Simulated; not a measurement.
## Y2N monolayer: phonon inputs changed

Aim: a phonon run on Y2N monolayer at the usual settings, then tests of other inputs against it.

Main program and level: unnamed code; DFT LDA, scalar-relativistic, plane waves, PAW.

### 1. Set-up

The cell holds 3 atoms: 1 N and 2 Y. Cell: a = 3.368 Å, b = 3.368 Å, c = 28.600 Å, α = 90.0°, β = 90.0°, γ = 120.0°. Vacuum lies along c.

### 2. Modes at Γ

The cell comes from relaxations at this level that are not shown. The zone centre comes first: it holds the modes that light can see, as far as symmetry allows. No field response is asked, since the mesh shows no gap.

input.yaml reads:

```yaml
crystal:
  lattice:
    - [3.3684482557, 0.0, 0.0]
    - [-1.6842241279, 2.9171617608, 0.0]
    - [0.0, 0.0, 28.6]
  atoms:
    - { symbol: "N", position: [0.0, 0.0, 0.3496503497] }
    - { symbol: "Y", position: [0.3333333333, 0.6666666667, 0.3957803766] }
    - { symbol: "Y", position: [0.6666666667, 0.3333333333, 0.3035203227] }
  periodic: [true, true, false]
kpoints:
  mp_grid: { grid: [18, 18, 1] }
hamiltonian:
  xc: lda
scf:
  occupations: { method: methfessel_paxton, width: 0.15 }
output:
  eigenvalues: true
phonons:
  method: dfpt
```

The run is started by

```console
$ dft run input.yaml --threads 8 --pin off --max-ram 14336MiB --backend cpu --events-out ev --progress --plain --runs-dir out
```

Numbers of over 12 decimals in the logs are rounded to 6 here.

Output:

```text
Warning: crystal.symmetry: narrowed to the stabiliser of the run's FFT grids — unitary ops 12 → 6. A phonons.method: dfpt run fills in the rows of the dynamical matrix that it does not solve by its symmetry operations, which is exact only for operations that map its FFT grids onto themselves: filled in by any other, the frequencies could depend on the order in which like atoms are typed, or, by more than the grids' own error, on where the crystal sits among the grids' points. Excluded: 6 operations. The run can therefore solve more perturbations, solve them on more k-points, or both, and cost more. [rest of the remark cut]
Engine: dft, aarch64-unknown-linux-gnu
Pseudopotentials: kind: paw
Pseudopotential: N, paw, valence charge 5, recommended cutoff 420 eV (normal), N.paw
Pseudopotential: Y, paw, valence charge 11, recommended cutoff 420 eV (normal), Y.paw
Functional definition: SPW92
  exchange = slater_x
  correlation = pw_c
Crystal: 3 atoms, lattice volume = 281.032 Å³
Basis set: ecut = 420 eV, 5555 PW (Γ), exchange–correlation on 48×48×384 points (8 copies of the dense FFT grid, shifted against one another)
Bands: 18, of which v1, the nominal top of the filled ones, is band 14 counted from 1 (13 counted from 0)
Symmetry: 12 space group operations
k-points: 91 of 324 (irreducible under 2 space group operations, time reversal used)
Non-local potential: N, projectors of the file, l = 0: 2, l = 1: 2, l = 2: 1
Non-local potential: Y, projectors of the file, l = 0: 3, l = 1: 2, l = 2: 2, l = 3: 1
PAW form: soft (Blöchl's): semilocal exchange-correlation on the pseudo side does not see the compensation charge
PAW frozen core: N, regenerated for the run's functional, and the local potential with it (the file was generated under x = pbe(κ = 0.804, μ = 0.219515), c = pbe(β = 0.066725))
PAW frozen core: Y, regenerated for the run's functional, and the local potential with it (the file was generated under x = pbe(κ = 0.804, μ = 0.219515), c = pbe(β = 0.066725))
PAW one-centre angular grid: N, 110 points (default); XC on 64 Gauss nodes
PAW one-centre angular grid: Y, 590 points (default); XC on 64 Gauss nodes
Initial density: superposition of atomic densities (neutral atoms: chi_scale 0, normalization atom), corrected by the library's trained network
Initial wavefunctions: pseudopotential atomic-orbital guess
Functional: x = slater, c = lda
SCF iter   1: F=—  HF=-7867.367968 eV  |F-HF|=—  |Δ(HF+E_count)|=         —  Δρ=4.34e-3  dr2=6.45e-2  ethr=1.77e-3  ⟨swp⟩=9.2  Hψ=11873  notcnv=0
preconditioner: auto → LDOS  [metal: Δε(μ)=0.046 eV  Ē_g=6.416 eV  σ=0.150 eV  W_gap=0.26  n_scr=16 (ndim 8)  ℏωp=7.3 eV  f_vac=0.713  D(μ)=2.86/eV (n_scr^D=12)  β→1.0]
SCF iter   2: F=—  HF=-7867.367649 eV  |F-HF|=—  |Δ(HF+E_count)|=   3.19e-4  S|Δr|=    0.00e0  Δρ=3.43e-3  dr2=3.73e-2  ethr=2.39e-4  ⟨swp⟩=3.8  Hψ=4204  notcnv=0
SCF iter   3: F=—  HF=-7867.360948 eV  |F-HF|=—  |Δ(HF+E_count)|=   6.70e-3  S|Δr|=    0.00e0  Δρ=8.72e-4  dr2=2.80e-3  ethr=1.38e-4  ⟨swp⟩=2.4  Hψ=2392  notcnv=0
SCF iter   4: F=—  HF=-7867.360854 eV  |F-HF|=—  |Δ(HF+E_count)|=   9.40e-5  S|Δr|=    0.00e0  Δρ=3.08e-4  dr2=3.57e-4  ethr=1.04e-5  ⟨swp⟩=3.3  Hψ=3296  notcnv=0
SCF iter   5: F=—  HF=-7867.360790 eV  |F-HF|=—  |Δ(HF+E_count)|=   6.46e-5  S|Δr|=    0.00e0  Δρ=6.59e-5  dr2=2.97e-5  ethr=1.32e-6  ⟨swp⟩=3.2  Hψ=3408  notcnv=0
SCF iter   6: F=—  HF=-7867.360791 eV  |F-HF|=—  |Δ(HF+E_count)|=   1.45e-6  S|Δr|=    0.00e0  Δρ=2.22e-5  dr2=3.27e-6  ethr=1.10e-7  ⟨swp⟩=3.3  Hψ=3237  notcnv=0
SCF iter   7: F=—  HF=-7867.360790 eV  |F-HF|=—  |Δ(HF+E_count)|=   7.94e-7  S|Δr|=    0.00e0  Δρ=6.52e-6  dr2=3.49e-7  ethr=1.21e-8  ⟨swp⟩=3.6  Hψ=3369  notcnv=0
SCF iter   8: F=—  HF=-7867.360790 eV  |F-HF|=—  |Δ(HF+E_count)|=   2.46e-7  S|Δr|=    0.00e0  Δρ=1.78e-6  dr2=1.37e-8  ethr=1.29e-9  ⟨swp⟩=2.9  Hψ=2854  notcnv=0
SCF iter   9: F=—  HF=-7867.360790 eV  |F-HF|=—  |Δ(HF+E_count)|=   1.05e-8  S|Δr|=    0.00e0  Δρ=4.72e-7  dr2=5.48e-10  ethr=5.08e-11  ⟨swp⟩=3.3  Hψ=3421  notcnv=0
SCF iter  10: F=—  HF=-7867.360790 eV  |F-HF|=—  |Δ(HF+E_count)|=   1.08e-9  S|Δr|=    0.00e0  Δρ=7.21e-8  dr2=1.60e-11  ethr=2.03e-12  ⟨swp⟩=3.7  Hψ=4078  notcnv=0
SCF iter  11: F=-7867.360790 eV  HF=-7867.360790 eV  |F-HF|=7.28e-12  |Δ(HF+E_count)|=  3.33e-10  S|Δr|=    0.00e0  Δρ=2.17e-8  dr2=1.39e-12  ethr=1.00e-12  ⟨swp⟩=12.6  Hψ=11613  notcnv=0
SCF 1 converged in 11 iterations: F = -7867.360790 eV  dr2 = 1.39e-12
  greatest PAW one-centre occupation: 0.992 electrons in one spin orbital (limit 2), on the Y atom at site 2 (counted from 0), in its partial waves of l = 0
DFPT response loops at Γ: preconditioner auto → none (partly filled bands, converged f_vac=0.707); β = 0.50; Broyden in place of MSR1
SCF converged after 11 iterations
Stability not checked: this state was not tested for a lower state beside it, because cold or Methfessel-Paxton smearing, or corrected tetrahedra, fill the levels in a way that the test cannot read (fill_not_monotonic; see scf.lower_state_search)
Free energy (F): -7867.360790 eV
Harris-Foulkes:  -7867.360790 eV  (|F-HF|=7.28e-12)
Internal energy: -7867.361734 eV  (E = F + TS)
E sigma→0 (E₀):  -7867.361026 eV
Entropy (-TS):   0.000944 eV (0.315 meV/atom)
Fermi energy:    -4.167377 eV
--- Per-component energies (eV) ---
  E_band       = -604.851533
  E_kinetic    = 746.713873
  E_local      = -39173.999426  (includes V_loc(G=0)·N_el)
  E_nonlocal   = 155.404945
  E_hartree    = 19137.951329
  E_xc         = -404.856528
  E_vxc        = -475.684725  (∫ρ·V_xc dr)
  E_paw        = -5566.718181  (= ΣΔE_a)
  E_vpaw       = -133.188928  (= ΣTr[D̂ρ^β])
  E_aug_tail   = 0.000092  (compensation charges beyond the density's cutoff)
  E_ewald      = 17237.402947
  E_core_change = 0.739216  (= ΣΔE_core)
  E_smearing   = 0.000944  (= −TS)
  E_closure    = 0.000000  (closes the sum)
  Σ components = -7867.360790   (vs F -7867.360790, Δ=0.00e0)
--- Band table (eV; the first three rows and the last of 91) ---
  k-point 0: bands = [... 10 lower, -7.8027, -7.8027, -5.8674, -4.7519, -3.3933, -2.4253, -2.4253, -1.9095]
  k-point 1: bands = [... 10 lower, -7.8958, -7.7926, -5.7452, -4.7549, -3.3435, -2.7868, -2.3569, -1.7153]
  k-point 2: bands = [... 10 lower, -8.1031, -7.7666, -5.4604, -4.7546, -3.3686, -3.1544, -2.1592, -1.6989]
  k-point 90: bands = [... 10 lower, -8.1209, -7.8752, -4.3801, -3.9498, -3.6402, -3.1733, -1.3579, -1.1771]
--- Phonons (Γ-DFPT): 6 representative perturbations + reference, on 91 of 324 k-points (Σ response iterations 27) ---
  ASR residual: 6.408e-5 → 0.000e0 eV/Å²; symmetrization residual: 1.301e-5 eV/Å²
  The last average, over the group as it would stand without the narrowing to the FFT grids, took up to 3.067e-7 eV/Å² of the zone centre's force constants
  ASR residual per site (eV/Å²): 6.41e-5 1.01e-5 1.06e-5
  Γ frequencies (cm⁻¹): 0.00 0.00 0.00 137.52 137.52 202.50 336.71 429.21 429.21
  non-analytic LO–TO correction: not included (Born effective charges unavailable; polar crystals: no LO–TO splitting at Γ)
```

The job ended after 46 s (8 threads of Arm Neoverse V2, shared host; peak memory 1.8 GiB).

In the SCF lines HF is the Harris–Foulkes energy and dr2 the Hartree energy of the density residual, in eV; the loop may stop once dr2 is under the threshold and the program's other checks hold. Hψ counts applications of the Hamiltonian.

This step gave:

```yaml
gap_on_the_k_mesh: 0 eV
sum_rule_residual_before_enforcement: 6.41e-5 eV/Å²
point_group: -3m
area_per_atom: 3.275 Å²
highest_optical_mode_at_the_zone_centre_no_lo_to_term: 429.2 cm⁻¹
lowest_optical_zone_centre_mode: 137.5 cm⁻¹
```

Patterns of degenerate modes are one choice out of their space. Modes at Γ, with each element's share of the kinetic energy:

| mode | frequency (cm⁻¹) | symmetry | N % | Y % |
| --- | --- | --- | --- | --- |
| 1 | 0.0 | acoustic | 7 | 93 |
| 2 | 0.0 | acoustic | 7 | 93 |
| 3 | 0.0 | acoustic | 7 | 93 |
| 4 | 137.5 | Eg | 0 | 100 |
| 5 | 137.5 | Eg | 0 | 100 |
| 6 | 202.5 | A1g | 0 | 100 |
| 7 | 336.7 | A2u | 93 | 7 |
| 8 | 429.2 | Eu | 93 | 7 |
| 9 | 429.2 | Eu | 93 | 7 |

Displacements in mode 5 (137.5 cm⁻¹), the largest set to 1:
```
N1   0.00  0.00  0.00
Y2  -0.11 -1.00  0.00
Y3   0.11  1.00  0.00
```

Displacements in mode 8 (429.2 cm⁻¹), the largest set to 1:
```
N1   0.00  1.00  0.00
Y2   0.00 -0.08  0.00
Y3   0.00 -0.08  0.00
```

Before it was imposed, the acoustic sum rule was missed by 6.4e-5 eV/Å². Small misses are needed for a sound result but don't prove that mesh and cutoff are converged. The lowest optical mode is real, 138 cm⁻¹.

### 3. The dispersion

Stability and thermal properties need the whole zone. Linear response on a 6×6×1 q mesh gives force constants as far as a supercell of that size would.

input.yaml: that of step 2 with these lines changed.

```diff
@@ -20 +20,10 @@
   method: dfpt
+  qmesh: [6, 6, 1]
+  temperatures: { t_max: 1000, t_step: 50 }
+  qpath:
+    path:
+      - [0.0, 0.0, 0.0]
+      - [0.5, 0.0, 0.0]
+      - [0.33333333, 0.33333333, 0.0]
+      - [0.0, 0.0, 0.0]
+    npoints: 10
```

Output:

```text
[...]
Crystal: 3 atoms, lattice volume = 281.032 Å³
Basis set: ecut = 420 eV, 5555 PW (Γ), exchange–correlation on 48×48×384 points (8 copies of the dense FFT grid, shifted against one another)
Bands: 18, of which v1, the nominal top of the filled ones, is band 14 counted from 1 (13 counted from 0)
Symmetry: 12 space group operations
k-points: 37 of 324 (irreducible under 6 space group operations, time reversal used)
[...]
SCF iter   1: F=—  HF=-7867.367915 eV  |F-HF|=—  |Δ(HF+E_count)|=         —  Δρ=4.34e-3  dr2=6.48e-2  ethr=1.77e-3  ⟨swp⟩=9.2  Hψ=4860  notcnv=0
[...]
SCF iter  11: F=-7867.360790 eV  HF=-7867.360790 eV  |F-HF|=1.27e-11  |Δ(HF+E_count)|=  5.09e-11  S|Δr|=    0.00e0  Δρ=2.23e-8  dr2=1.36e-12  ethr=1.00e-12  ⟨swp⟩=12.3  Hψ=4665  notcnv=0
SCF 1 converged in 11 iterations: F = -7867.360790 eV  dr2 = 1.36e-12
[...]
phonons: the bands overlap, so this run is a metal and interpolates without the dipole-dipole term. If the crystal is really an insulator or semiconductor, its LO-TO splitting is missing
NSCF: frozen V_eff on 37 k-points
WARN: eigensolver did not converge in 4 slots of this pass, the one above among them; of largest residual over every band (k=18): 1 band(s) unlocked (lowest unlocked band 17, counted from 0; max residual 6.33e-4 eV among the unlocked bands, 6.33e-4 eV over every band); of lowest unlocked band (k=13): band 17
[...]
DFPT response loops at q = (0, 0, 0) (fractional): preconditioner auto → none (partly filled bands, converged f_vac=0.707); β = 0.50; Broyden in place of MSR1
[...]
SCF converged after 11 iterations
[...]
Free energy (F): -7867.360790 eV
[...]
Internal energy: -7867.361734 eV  (E = F + TS)
E sigma→0 (E₀):  -7867.361026 eV
Entropy (-TS):   0.000944 eV (0.315 meV/atom)
Fermi energy:    -4.167376 eV
[...]
--- Band table (eV; the first three rows and the last of 37) ---
  k-point 0: bands = [... 10 lower, -7.8027, -7.8027, -5.8674, -4.7519, -3.3933, -2.4253, -2.4253, -1.9095]
  k-point 1: bands = [... 10 lower, -7.8958, -7.7926, -5.7452, -4.7549, -3.3435, -2.7868, -2.3569, -1.7153]
  k-point 2: bands = [... 10 lower, -8.1031, -7.7666, -5.4604, -4.7546, -3.3686, -3.1544, -2.1592, -1.6989]
  k-point 36: bands = [... 10 lower, -8.3589, -7.7555, -3.7762, -3.7762, -3.7749, -2.8094, -1.3330, -1.3330]
--- Phonons (Γ-DFPT): 6 representative perturbations + reference (Σ response iterations 25) ---
  ASR residual: 6.452e-5 → 0.000e0 eV/Å²; symmetrization residual: 1.646e-6 eV/Å²
[...]
ASR residual per site (eV/Å²): 6.45e-5 2.26e-5 2.29e-5
  Γ frequencies (cm⁻¹): 0.00 0.00 0.00 137.52 137.52 202.50 336.71 429.21 429.21
--- Phonons (arbitrary-q DFPT): 7 irreducible q on the 6×6×1 mesh ---
  q = [0.0000, 0.0000, 0.0000] (star 1, of the zone-centre solve; hermiticity 3.74e-7, symmetrization 6.19e-11, taken by the last average 3.05e-8): -0.00 0.00 0.00 137.52 137.52 202.50 336.71 429.21 429.21
  q = [0.0000, 0.1667, 0.0000] (star 6, 9 solved perturbations on 171 of 324 k-point pairs; hermiticity 5.21e-7, symmetrization 1.74e-10, taken by the last average 6.39e-8): 35.82 64.79 102.18 141.05 153.08 204.06 338.47 424.03 430.27
[...]
q = [0.1667, 0.1667, 0.0000] (star 6, 6 solved perturbations in 1485 linear systems a pass and spin channel, the states on 324 of 324 k-point pairs; hermiticity 5.08e-7, symmetrization 1.25e-10, taken by the last average 1.46e-7): 81.33 104.69 138.01 156.63 176.33 202.58 378.02 424.74 438.23
[...]
sum rule: each row above includes the acoustic sum rule's correction from the zone centre's row sums; it moved no ω² by more than (1.12 cm⁻¹)²
  mesh force constants: q→R imaginary residual 1.62e-18; ASR residual 6.452e-5 → 0.000e0 eV/Å²; symmetrization residual 3.553e-15 eV/Å²
  interpolated dispersion: 31 rows × 9 modes
  density of states and harmonic sums: on the 24×24×1 q-mesh, interpolated from the force constants of a 6×6×1 supercell (no non-analytic term)
  largest difference from the sums on the solved wave vectors: F 2.65e-2 eV, S 3.32e-5 and C_V 6.73e-6 eV/K
  zero-point energy: 0.131663 eV/cell   skipped modes (ω ≤ 0): 3   left out of the sums: 5.79e-4 of the cell's modes: C_V's classical limit lies that fraction below 3 k_B per atom; for a crystal, a wire or a layer, F and S can be off by more, and a phonons.interpolated_qmesh denser along its periods is the remedy for the sampling
```

Wall time 12 min (8 threads); peak memory 3.5 GiB.

This step gave:

| Item | Value |
| --- | --- |
| sum-rule residual before enforcement | 6.45e-5 eV/Å² |
| lowest frequency on the path | 0 cm⁻¹ |
| highest frequency on the path or at a solved wavevector | 448 cm⁻¹ |
| mean frequency | 236.1 cm⁻¹ |
| lowest mode on the q mesh (acoustic modes at Γ apart) | 35.82 cm⁻¹ |
| zero-point energy per atom | 43.89 meV |
| heat capacity at 300 K | 21.93 J/(mol atoms K) |
| vibrational entropy at 300 K | 27.90 J/(mol atoms K) |
| edges of the widest gap between branches, on path and mesh | 219.5, 333 cm⁻¹ |

Frequencies (cm⁻¹) solved at each irreducible wavevector; negative means imaginary. Frequencies by wavevector, by row:

| q in reciprocal lattice units | star | mode 1 | mode 2 | mode 3 | mode 4 | mode 5 | mode 6 | mode 7 | mode 8 | mode 9 |
| --- | --- | --- | --- | --- | --- | --- | --- | --- | --- | --- |
| 0 0 0 | 1 | 0 | 0 | 0 | 137.5 | 137.5 | 202.5 | 336.7 | 429.2 | 429.2 |
| 0 0.1667 0 | 6 | 35.8 | 64.8 | 102.2 | 141.1 | 153.1 | 204.1 | 338.5 | 424 | 430.3 |
| 0 0.3333 0 | 6 | 99.8 | 111.4 | 146.9 | 148.3 | 187.7 | 207.1 | 379.4 | 431.4 | 432.9 |
| 0 -0.5 0 | 3 | 117.5 | 134 | 136.1 | 145.7 | 177.2 | 211.4 | 384.8 | 431.2 | 443.2 |
| 0.1667 0.1667 0 | 6 | 81.3 | 104.7 | 138 | 156.6 | 176.3 | 202.6 | 378 | 424.7 | 438.2 |
| 0.1667 0.3333 0 | 12 | 127.3 | 133.1 | 141.8 | 163.1 | 186.3 | 209.6 | 391.8 | 434.3 | 444.9 |
| 0.3333 0.3333 0 | 2 | 137.6 | 137.6 | 164.9 | 176.6 | 176.6 | 219.5 | 394.8 | 441.7 | 441.7 |

Symmetry leaves 7 wavevectors to solve. The lowest mode among them, the acoustic zeros apart, lies at q = (0, 0.167, 0) and is real, 35.8 cm⁻¹.

### 4. Test: another q mesh

The change under test: another q mesh. The response couples k to k + q. Against the base run the input also has a cap on SCF iterations.

input.yaml: that of step 3 with these lines changed.

```diff
@@ -16,2 +16,3 @@
   occupations: { method: methfessel_paxton, width: 0.15 }
+  max_iter: 90
 output:
@@ -20,3 +21,3 @@
   method: dfpt
-  qmesh: [6, 6, 1]
+  qmesh: [5, 5, 3]
   temperatures: { t_max: 1000, t_step: 50 }
```

Output:

```text
Error: invalid value for `phonons.qmesh`: entry 3 is 3, along the vector that a slab does not repeat; type 1
```

Run time: 0.09 s. Hardware: 8 threads; peak memory 0.098 GiB.

The program refused the input before any cycle.

The program's message: “Error: invalid value for `phonons.qmesh`: entry 3 is 3, along the vector that a slab does not repeat; type 1”

The fault put into the input: a q mesh that the k mesh doesn't hold.

### 5. Test: cold smearing 0.2 eV

The change under test: cold smearing 0.2 eV. Smearing changes how the states near the Fermi level or the gap screen a displacement. Against the base run the input also has a 2×2×1 q mesh.

input.yaml: that of step 4 with these lines changed.

```diff
@@ -15,4 +15,3 @@
 scf:
-  occupations: { method: methfessel_paxton, width: 0.15 }
-  max_iter: 90
+  occupations: { method: cold, width: 0.2 }
 output:
@@ -21,3 +20,3 @@
   method: dfpt
-  qmesh: [5, 5, 3]
+  qmesh: [2, 2, 1]
   temperatures: { t_max: 1000, t_step: 50 }
```

Output:

```text
[...]
Crystal: 3 atoms, lattice volume = 281.032 Å³
Basis set: ecut = 420 eV, 5555 PW (Γ), exchange–correlation on 48×48×384 points (8 copies of the dense FFT grid, shifted against one another)
Bands: 18, of which v1, the nominal top of the filled ones, is band 14 counted from 1 (13 counted from 0)
Symmetry: 12 space group operations
k-points: 37 of 324 (irreducible under 6 space group operations, time reversal used)
[...]
SCF iter   1: F=—  HF=-7867.369936 eV  |F-HF|=—  |Δ(HF+E_count)|=         —  Δρ=4.33e-3  dr2=6.42e-2  ethr=1.77e-3  ⟨swp⟩=9.1  Hψ=4839  notcnv=0
[...]
SCF iter  11: F=-7867.362740 eV  HF=-7867.362740 eV  |F-HF|=7.28e-12  |Δ(HF+E_count)|=  4.67e-10  S|Δr|=    0.00e0  Δρ=1.92e-8  dr2=1.16e-12  ethr=1.00e-12  ⟨swp⟩=12.6  Hψ=4732  notcnv=0
SCF 1 converged in 11 iterations: F = -7867.362740 eV  dr2 = 1.16e-12
[...]
SCF converged after 11 iterations
[...]
Free energy (F): -7867.362740 eV
[...]
Internal energy: -7867.356950 eV  (E = F + TS)
E sigma→0 (E₀):  -7867.360810 eV
Entropy (-TS):   -0.005790 eV (-1.930 meV/atom)
Fermi energy:    -4.160126 eV
[...]
--- Band table (eV; the first three rows and the last of 37) ---
  k-point 0: bands = [... 10 lower, -7.7956, -7.7956, -5.8596, -4.7456, -3.3859, -2.4162, -2.4162, -1.9018]
  k-point 1: bands = [... 10 lower, -7.8887, -7.7855, -5.7375, -4.7485, -3.3361, -2.7779, -2.3478, -1.7076]
  k-point 2: bands = [... 10 lower, -8.0960, -7.7595, -5.4527, -4.7480, -3.3601, -3.1467, -2.1502, -1.6914]
  k-point 36: bands = [... 10 lower, -8.3521, -7.7475, -3.7672, -3.7672, -3.7664, -2.8011, -1.3254, -1.3254]
[...]
ASR residual: 4.665e-5 → 0.000e0 eV/Å²; symmetrization residual: 1.829e-6 eV/Å²
[...]
ASR residual per site (eV/Å²): 4.66e-5 5.10e-6 5.47e-6
  Γ frequencies (cm⁻¹): 0.00 0.00 0.00 136.87 136.87 200.83 332.51 423.28 423.28
--- Phonons (arbitrary-q DFPT): 2 irreducible q on the 2×2×1 mesh ---
[...]
interpolated dispersion: 31 rows × 9 modes
[...]
```

The job ended after 1.7 min (8 threads; peak memory 1.6 GiB).

Numbers from this step:

* sum-rule residual before enforcement: 4.66e-5 eV/Å²
* highest frequency on the path or at a solved wavevector: 444.7 cm⁻¹
* mean frequency: 233.3 cm⁻¹
* highest optical mode at the zone centre (no LO-TO term): 423.3 cm⁻¹
* lowest optical zone-centre mode: 136.9 cm⁻¹
* lowest mode on the q mesh (acoustic modes at Γ apart): 120.1 cm⁻¹
* zero-point energy per atom: 43.38 meV
* heat capacity at 300 K: 21.97 J/(mol atoms K)
* vibrational entropy at 300 K: 28.08 J/(mol atoms K)
* edges of the widest gap between branches, on path and mesh: 212.3, 332.5 cm⁻¹

Frequencies (cm⁻¹) solved at each irreducible wavevector; negative means imaginary. Frequencies by wavevector, by row:

| q in reciprocal lattice units | star | mode 1 | mode 2 | mode 3 | mode 4 | mode 5 | mode 6 | mode 7 | mode 8 | mode 9 |
| --- | --- | --- | --- | --- | --- | --- | --- | --- | --- | --- |
| 0 0 0 | 1 | 0 | 0 | 0 | 136.9 | 136.9 | 200.8 | 332.5 | 423.3 | 423.3 |
| 0 -0.5 0 | 3 | 120.1 | 133.8 | 135.6 | 146.2 | 180.5 | 212.3 | 388.7 | 431.2 | 444.7 |

(Continued in part 2 of 2.)

[Logs are printed without paths, hosts, clocks, repeated set-up lines and the standing remarks that a program may print on its own settings, such as how far it seeks lower states.]

[Hosts, paths, dates, database ids (printed as entryN), source tags and the programs' standing remarks are cut or masked in the printed files.]
